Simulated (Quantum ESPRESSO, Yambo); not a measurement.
An input for Yambo 5.3.0 (GeS (puckered monolayer (GeS type))):

```

```

```sh
(cd o/x.save; p2y > p2y.log; mv SAVE ../..); yambo > setup.log
```

The stored states that it reads are on a 8×10×1 mesh. The cell holds 4 atoms: 2 Ge and 2 S. Its edges and angles: a = 4.458 Å, b = 3.664 Å, c = 14.000 Å, α = 90.0°, β = 90.0°, γ = 90.0°. Vacuum lies along c.

How long will it take on 1 MPI rank of Intel Xeon 6975P-C (Granite Rapids), shared host, and how much memory?

It took 35 s; on shared hardware allow 18 s to 70 s. Peak host memory was 0.37 GiB.

[Paths, hosts, dates, memory and timing lines, banners, echoed tables and standing remarks are left out of the program output.]

[Logs are printed without paths, hosts, clocks, repeated set-up lines and the standing remarks that a program may print on its own settings, such as how far it seeks lower states.]

[Runs of the session that timed out or met a known fault of the program may be left out.]

[Hosts, paths, dates, database ids (printed as entryN), source tags and the programs' standing remarks are cut or masked in the printed files.]

[This study's Quantum ESPRESSO runs used version 7.5.]
